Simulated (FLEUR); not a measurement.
# Magnetic state of 1 ML Co on Ag(111), fcc site, 2 substrate layers from several starts, part 3 of 3

Wanted: the moments of 1 ML Co on Ag(111), fcc site, 2 substrate layers and the energy of each order that was tried.

FLEUR MaX-R8.1; PBE; all-electron FLAPW film, Dirac cores, scalar-relativistic bands.

So far. Step 4 (Start 3: no spin polarisation): It lies 519 meV a seeded atom over the first start. Step 5 (A faulty input): So wide a smearing fills both spins alike and melts the moments; a tenth of an eV or less is usual.

## 7. Spin–orbit coupling, moments along z

Level of this step: PBE; all-electron FLAPW film, Dirac cores, scalar-relativistic bands with spin-orbit coupling (FLEUR).

Spin–orbit coupling ties the spins to the lattice and lets orbital moments form.

A new self-consistent run of the start ferro +, with the moments along z.

Contents of inp.xml:

```
<?xml version="1.0" encoding="UTF-8" standalone="no"?>
<fleurInput fleurInputVersion="0.39">
   <comment>
      CoAg2
   </comment>
   <calculationSetup>
      <cutoffs Kmax="3.6" Gmax="14.4" GmaxXC="14.4" numbands="111"/>
      <scfLoop itmax="120" minDistance="0.00002" maxIterBroyd="15" imix="Anderson" alpha="0.03" precondParam="0.0" spinf="2.0" sdNocoIR="T"/>
      <coreElectrons ctail="T" frcor="F" kcrel="0" coretail_lmax="0"/>
      <xcFunctional name="pbe" relativisticCorrections="F"/>
      <magnetism jspins="2"/>
      <soc l_soc="T" theta="0.0" phi="0.0" spav="F"/>
      <expertModes spex="0" secvar="F"/>
      <geometryOptimization l_f="F" forcealpha="1.0" forcemix="BFGS" epsdisp="0.00001" epsforce="0.00001"/>
      <ldaU l_linMix="F" mixParam="0.05" spinf="1.0"/>
   </calculationSetup>
   <cell>
      <bzIntegration valenceElectrons="51.0" mode="hist" fermiSmearingEnergy="0.00110248">
         <kPointListSelection listName="default-1"/>
         <xi:include xmlns:xi="http://www.w3.org/2001/XInclude" href="kpts.xml"> </xi:include>
      </bzIntegration>
      <xi:include xmlns:xi="http://www.w3.org/2001/XInclude" href="sym.xml"> </xi:include>
      <filmLattice scale="1.0" dVac="14.1" dTilda="16.6">
         <bravaisMatrixFilm>
            <row-1>    5.4592016751835271    -0.0000005234163420</row-1>
            <row-2>   -2.7296003842937093     4.7278075968099076</row-2>
         </bravaisMatrixFilm>
         <vacuumEnergyParameters vacuum="1" spinUp="-.25" spinDown="-.25"/>
         <vacuumEnergyParameters vacuum="2" spinUp="-.25" spinDown="-.25"/>
      </filmLattice>
   </cell>
   <atomSpecies>
      <species name="Silver (Ag)" element="Ag" atomicNumber="47">
         <mtSphere radius="2.42" gridPoints="801" logIncrement="0.016"/>
         <atomicCutoffs lmax="10" lnonsphr="8"/>
         <electronConfig flipSpins="F">
            <coreConfig>(1s1/2) (2s1/2) (2p1/2) (2p3/2) (3s1/2) (3p1/2) (3p3/2) (4s1/2) (3d3/2) (3d5/2)</coreConfig>
            <valenceConfig>(4p1/2) (4p3/2) (5s1/2) (4d3/2) (4d5/2)</valenceConfig>
            <stateOccupation state="(5s1/2)" spinUp="0.500000" spinDown="0.500000"/>
         </electronConfig>
         <energyParameters s="5" p="5" d="4" f="4"/>
         <lo type="SCLO" l="1" n="4" eDeriv="0"/>
      </species>
      <species name="Cobalt (Co2.001" element="Co" atomicNumber="27">
         <mtSphere radius="2.42" gridPoints="801" logIncrement="0.015"/>
         <atomicCutoffs lmax="10" lnonsphr="8"/>
         <electronConfig flipSpins="F">
            <coreConfig>(1s1/2) (2s1/2) (2p1/2) (2p3/2)</coreConfig>
            <valenceConfig>(3s1/2) (3p1/2) (3p3/2) (4s1/2) (3d3/2) (3d5/2)</valenceConfig>
            <stateOccupation state="(3d3/2)" spinUp="1.5005" spinDown="1.2995"/>
            <stateOccupation state="(3d5/2)" spinUp="3.0" spinDown="1.2"/>
         </electronConfig>
         <energyParameters s="4" p="4" d="3" f="4"/>
         <lo type="SCLO" l="0" n="3" eDeriv="0"/>
         <lo type="SCLO" l="1" n="3" eDeriv="0"/>
      </species>
   </atomSpecies>
   <atomGroups>
      <atomGroup species="Silver (Ag)">
         <filmPos label="                   1">.0000000000 .0000000000 -4.2281889144</filmPos>
         <force calculate="T" relaxXYZ="TTT"/>
      </atomGroup>
      <atomGroup species="Silver (Ag)">
         <filmPos label="                   2">-1.000/3.000 1.000/3.000 .2292357930</filmPos>
         <force calculate="T" relaxXYZ="TTT"/>
      </atomGroup>
      <atomGroup species="Cobalt (Co2.001">
         <filmPos label="                   3">1.000/3.000 -1.000/3.000 4.2281889144</filmPos>
         <force calculate="T" relaxXYZ="TTT"/>
      </atomGroup>
   </atomGroups>
   <output dos="F" band="F" slice="F">
      <bandDOS minEnergy="-.5*Htr" maxEnergy="0.5*Htr" sigma="0.015" storeEVData="T"/>
      <plotting iplot="0" polar="F">
         <plot TwoD="T" vec1="  1.0  0.0  0.0" vec2="  0.0  1.0  0.0" vec3="  0.0  0.0  1.0" zero="  0.0  0.0 -0.5" file="plot"/>
      </plotting>
      <moessbauerParams electricFieldGradient="F" isomerShift="F" coreHyperfine="F" valenceHyperfine="F"/>
   </output>
</fleurInput>
```

Contents of crystal.txt:

```
CoAg2
&input film=T cartesian=F /
2.88888511627  -0.00000027698  0.00000000000
-1.44444231826  2.50184803780  0.00000000000
0.00000000000  0.00000000000  1.00000000000
1.8897261246
1.0 1.0 1.0

3
47 0.00000000000  0.00000000000  -4.22818891441
47 0.66666666667  0.33333333333  0.22923579295
27 0.33333333333  0.66666666667  4.22818891441 : 2.001

&soc 0.0000000 0.0000000 /
&kpt div1=12 div2=12 div3=1 gamma=T /
```

Started as:

```console
> OMP_NUM_THREADS=1 inpgen -f crystal.txt > inpgen.log  # inp.xml is then edited as shown
> OMP_NUM_THREADS=1 mpirun -n 4 fleur_MPI > fleur.log
```

Log:

```text
[banner, memory and clock lines left out]
Welcome to FLEUR        (www.flapw.de)
      MaX-Release 8.1          (www.max-centre.eu)

 ========== k-point set info ==========
 Selected k-point list: default-1
 k-point list type: mesh
 0 x 0 x 0
 Number of k points: 52

 [... set-up left out ...]
 Iteration:     1   Distance:      45.84663898 me/bohr^3
 Iteration:     2   Distance:      12.85652741 me/bohr^3
 Iteration:     3   Distance:      10.96400510 me/bohr^3
 Iteration:     4   Distance:       7.96444532 me/bohr^3
 Iteration:     5   Distance:       6.09443400 me/bohr^3
 Iteration:     6   Distance:       6.53844469 me/bohr^3
 Iteration:     7   Distance:       3.34979300 me/bohr^3
 Iteration:     8   Distance:       3.67849839 me/bohr^3
 Iteration:     9   Distance:       2.86272892 me/bohr^3
 Iteration:    10   Distance:       4.01320782 me/bohr^3
[... 28 iterations left out ...]
 Iteration:    39   Distance:       0.00071089 me/bohr^3
 Iteration:    40   Distance:       0.00038448 me/bohr^3
 Iteration:    41   Distance:       0.00013857 me/bohr^3
 Iteration:    42   Distance:       0.00013448 me/bohr^3
 Iteration:    43   Distance:       0.00005003 me/bohr^3
 Iteration:    44   Distance:       0.00004934 me/bohr^3
 Iteration:    45   Distance:       0.00003658 me/bohr^3
 Iteration:    46   Distance:       0.00003956 me/bohr^3
 Iteration:    47   Distance:       0.00002096 me/bohr^3
 Iteration:    48   Distance:       0.00001232 me/bohr^3

 ********************************************************************
 Run finished successfully
 Stop message:
   all done
 ********************************************************************

--- out.xml (last complete iteration) ---
<iteration numberForCurrentRun="   48" overallNumber="   48">
         [... left out ...]
         <bandgap value="0.0000000056" units="eV"/>
         <sumValenceSingleParticleEnergies value="-57.5142547216" units="Htr"/>
         <FermiEnergy value="-0.1832689306" units="Htr"/>
         [... left out ...]
         <magneticMomentsInMTSpheres units="muBohr">
            <globalMagMoment atomType="1" vec="0.00000   0.00000   0.00330"/>
            <globalMagMoment atomType="2" vec="0.00000   0.00000  -0.00631"/>
            <globalMagMoment atomType="3" vec="0.00000   0.00000   1.97515"/>
         </magneticMomentsInMTSpheres>
         <orbitalMomentsInMTSpheres units="muBohr">
            <globalMagMoment atomType="1" vec="0.00000   0.00000   0.00005"/>
            <globalMagMoment atomType="2" vec="0.00000   0.00000  -0.00032"/>
            <globalMagMoment atomType="3" vec="0.00000   0.00000   0.17154"/>
         </orbitalMomentsInMTSpheres>
         [... left out ...]
         <totalEnergy value="   -12028.0192449922" units="Htr">
            <sumOfEigenvalues value="    -7223.2705803928">
               <coreElectrons value="-7165.7563256711"/>
               <valenceElectrons value="-57.5142547216"/>
            </sumOfEigenvalues>
         [... left out ...]
            <freeEnergy value="-12028.0195451427"/>
            <extrapolationTo0K value="-12028.0193950674"/>
         </totalEnergy>
         <densityConvergence units="me/bohr^3">
            <chargeDensity spin="1" distance="0.0000050180"/>
            <chargeDensity spin="2" distance="0.0000109507"/>
            <overallChargeDensity distance="0.0000123194"/>
            <spinDensity distance="0.0000117655"/>
         </densityConvergence>
      </iteration>
```

Elapsed: 5.5 min, on 4 MPI ranks of Arm Neoverse V2, shared host; peak memory 0.71 GiB; 22 min of CPU time.

Spin moment in the muffin-tin sphere by atom:

```
atom  spin moment in the muffin-tin sphere (μB)
 Ag1                                       0.00
 Ag2                                      -0.01
 Co3                                       1.98
```

Numbers from this step:

| Item | Value |
| --- | --- |
| free energy | -327299.0856 eV |
| program's band gap on this mesh (in a metal only a level spacing) | 5.60e-9 eV |
| magnetization | 1.875 μB |
| final state | ferromagnetic |
| orbital moment along the spin | 0.1715 μB |

Orbital moment in the sphere, along the spin axis by atom:

```
atom  orbital moment in the sphere, along the spin axis (μB)
 Ag1                                                   0.000
 Ag2                                                   0.000
 Co3                                                   0.172
```

## 8. Outcome

```
lower run                                                                   : with moments
largest site spin moment                                                    : 1.98 μB
next finished state                                                         : non-magnetic, 519 meV a seeded atom higher
energy gained by spin polarisation                                          : 519 meV a seeded atom
orbital moment on the atom of largest spin, along its spin (spin–orbit run) : 0.172 μB
```

No opposed order could be compared. The parallel start holds moments up to 1.98 μB. 1 start gave no converged result and is missing from the ranking; where cut off, the energy had nearly settled 134 meV a seeded atom over the lowest. The orbital moment is parallel to the spin, as Hund's third rule has it for a shell over half filled. No antiferromagnetic order was obtained, so the session says nothing on how the moments order. A substrate of 2 unrelaxed layers is a model; thickness and relaxation can move these numbers.

[Logs and program files are shortened in this print: banners, set-up blocks, solver, clock and traceback lines can be left out without a mark of their own.]

[Logs are printed without paths, hosts, clocks, repeated set-up lines and the standing remarks that a program may print on its own settings, such as how far it seeks lower states.]

[Hosts, paths, dates, database ids (printed as entryN), source tags and the programs' standing remarks are cut or masked in the printed files.]

[Where a cell is said to come from a database of computed structures, the database is the Materials Project.]
